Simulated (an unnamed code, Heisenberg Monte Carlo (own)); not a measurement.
**1 ML Co on Pd(111), hcp site, 4 substrate layers, relaxed: checking a spin model with pencil and paper**

Task: from a short table of exchange couplings for 1 ML Co on Pd(111), hcp site, 4 substrate layers, relaxed, derive the molecular field and what follows from it.

Calculated with the unnamed code; PBEsol; plane-wave spin-polarised DFT, collinear, default PAW files, exchange couplings from one run's states.

In doubt: couplings from runs with rigid moments are approximate, which bears on exchange couplings and what follows from them.

## Step 1: Set-up

The cell holds 5 atoms: 4 Pd and 1 Co. Cell: a = 2.753 Å, b = 2.753 Å, c = 22.834 Å, α = 90.0°, β = 90.0°, γ = 120.0°. Relaxed from a cell built as: pseudomorphic film on a typed substrate lattice, hard-sphere layer spacings, unrelaxed, 14 A of vacuum. Vacuum lies along c.

## Step 2: The couplings

Input file input.yaml:

```yaml
crystal:
  lattice:
    - [2.75276691, -2.9e-07, 0.0]
    - [-1.37638321, 2.38396622, 0.0]
    - [0.0, 0.0, 22.833802]
  atoms:
    - { symbol: Pd, position: [0.0, 0.0, 0.3081453] }
    - { symbol: Pd, position: [0.66666667, 0.33333333, 0.40607463] }
    - { symbol: Pd, position: [0.33333333, 0.66666667, 0.50388803] }
    - { symbol: Pd, position: [0.0, 0.0, 0.60309325] }
    - { symbol: Co, position: [0.33333333, 0.66666667, 0.68909179], spin: 2.1 }
magnetization:
  spin_polarized: true
kpoints:
  mp_grid: { grid: [16, 16, 1] }
  band_path:
    path:
      - [0.0, 0.0, 0.0]
      - [0.4999999997, -1.1e-09, 0.0]
      - [0.3333333331, 0.3333333324, 0.0]
      - [0.0, 0.0, 0.0]
    npoints: 11
hamiltonian:
  xc: pbesol
scf:
  occupations: { method: fermi_dirac, width: 0.1 }
  lower_state_search: "off"
output:
  write_bands: true
  eigenstates:
    nscf_kmesh: { grid: [28, 28, 1] }
    top_band: c90
    exchange_couplings: { magnetic: [{ species: Co }] }
checkpoint:
  read: ground.run
```

Started as:

```bash
> dft run input.yaml --threads 4 --pin off --max-ram 8192MiB --backend cpu --events-out ev --progress --plain --runs-dir out
```

Numbers of over 12 decimals in the logs are rounded to 6 here.

The program printed:

```text
[...]
k-point 0 ↑: bands = [... 41 lower, 5.2110, 5.2110, 5.3255, 5.3255, 5.7524, 5.7524, 6.3104, 6.3104, ... 6 higher]
  k-point 1 ↑: bands = [... 41 lower, 5.1486, 5.1598, 5.3254, 5.3497, 5.7511, 5.7581, 6.1477, 6.3158, ... 6 higher]
  k-point 2 ↑: bands = [... 41 lower, 4.9785, 5.0828, 5.2532, 5.3774, 5.5589, 5.7694, 6.3297, 6.4982, ... 6 higher]
  k-point 29 ↓: bands = [... 41 lower, 6.2931, 6.6126, 6.6409, 6.8814, 10.8263, 11.7794, 12.1898, 12.4820, ... 6 higher]
[key lines of the parts left out:]
SCF converged after 3 iterations
Magnetization: 2.5437 μB (45.7718 up, 43.2282 down)
Free energy (F): -32717.675163 eV
Fermi energy:    6.489970 eV
```

It took 21 min on 4 threads of Arm Neoverse V1, shared host; peak memory 4.4 GiB.

This run about the ferromagnetic state, at constrained moments, gave the couplings below. The convention is E = −Σ J_ij e_i·e_j over ordered pairs of unit vectors, so every pair counts twice and J > 0 favours parallel moments. The Co atoms that carry the moments see the same couplings, so one of them stands for all; s is +1 for neighbours whose moment is parallel in this state and −1 for opposed ones.

| distance (Å) | neighbours z | s | J (meV) |
| --- | --- | --- | --- |
| 2.75 | 6 | +1 | 26.8 |
| 4.77 | 6 | +1 | 1.18 |

Shells beyond 4.77 Å are left out: from this cut on the running sum stays, over the next shells, within 2.5 % of the sum out to 9.9 Å, so closeness to the program's value is partly built in; the exercise shows the formula.

## Step 3: The molecular field

Replace the neighbours of one spin by their thermal mean, ⟨e_j⟩ = s_j m ẑ. Since each pair enters the energy twice, the spin feels E = −h e_z with h = 2 J₀ m and J₀ = Σ z s J. A classical unit vector in this field has m = L(h/k_BT), and the Langevin function starts as L(x) ≈ x/3. A solution with m ≠ 0 first appears where 2 J₀/(3 k_BT) = 1.

| distance (Å) | z × s × J | term (meV) | running J₀ (meV) | 2 J₀/3k_B (K) |
| --- | --- | --- | --- | --- |
| 2.75 | 6 × (+1) × (26.8) | 161 | 161 | 1244 |
| 4.77 | 6 × (+1) × (1.18) | 7.08 | 168 | 1299 |

With k_B = 0.08617 meV/K: T = 2 × 167.9 / (3 × 0.08617) = 1299 K. The program, summing all shells, gives 1296 K.

## Step 4: Spin waves

A small precession e_i ∝ exp(iq·R_i) about the ferromagnet obeys ħω(q) = (2g/μ)[J(0) − J(q)], without damping, with g = 2, μ = 2.568 the moment in Bohr magnetons that a rotation carries, and J(q) = Σ J cos(q·R). At the point K, q = (0.333, 0.333, 0.000) in fractions of the reciprocal vectors:

| distance (Å) | z | Σ cos(q·R) | (z − Σ cos) × J (meV) |
| --- | --- | --- | --- |
| 2.75 | 6 | -3.00 | 241 |
| 4.77 | 6 | 6.00 | 9.3e-7 |

The sum is 241 meV, so ħω = 4 × 241.2 / 2.568 = 376 meV. The program's branch has 371 meV there.

## Step 5: Energies of other orders

The energy of a collinear order is −Σ z s J a spin, with the signs s of that order. Summed by program over every pair out to 9.9 Å, against the free energies of self-consistent runs at a smearing of 0.1 eV (meV a magnetic atom, above «ferro +»; q in fractions of the reciprocal vectors of the smallest cell):

| typed order | from the couplings | self-consistent | largest moment (μB) |
| --- | --- | --- | --- |
| antiferro q=(0,1/2,0) +− | 223 | 232 | 1.90 |

## Step 6: Outcome

| Item | Value |
| --- | --- |
| J₀ from the table | 168 meV |
| mean-field temperature by hand | 1299 K |
| mean-field temperature of the program | 1296 K |
| magnon at K, by hand and by the program | 376 and 371 meV |

**Reading.** The table gives J₀ = 168 meV and a mean-field temperature of 1299 K, 0.22 % from the program's value. Summed by distance, the neighbours at 2.75 Å support the order most, with 161 meV. The couplings miss the energies of the other orders by up to 4 %; leaving out the last 1 Å of pairs moves the sums by up to 0.0125 meV.

Caveats: Isotropic couplings in fewer than three dimensions give no order above 0 K, so the mean-field number is a scale of the couplings and no transition. In sibling runs with other settings (the functional and the kind of rotation; 1 of 2 at rigid moments) the mean-field temperature, where this order stays the lowest by its couplings, runs from 1121 to 1248 K. This exercise is set only for crystals whose listed pairs give the program's mean-field value within 4 %, so that agreement is no test of the method. Temperatures are for classical spins of fixed length. The self-consistent state leaves out spin–orbit coupling, though moments sit on 4d or 5d atoms. The program's own search for lower states was off in the run that this rests on.

[Logs and program files are shortened in this print: banners, set-up blocks, solver, clock and traceback lines can be left out without a mark of their own.]

[Logs are printed without paths, hosts, clocks, repeated set-up lines and the standing remarks that a program may print on its own settings, such as how far it seeks lower states.]

[Hosts, paths, dates, database ids (printed as entryN), source tags and the programs' standing remarks are cut or masked in the printed files.]

[Where a cell is said to come from a database of computed structures, the database is the Materials Project.]
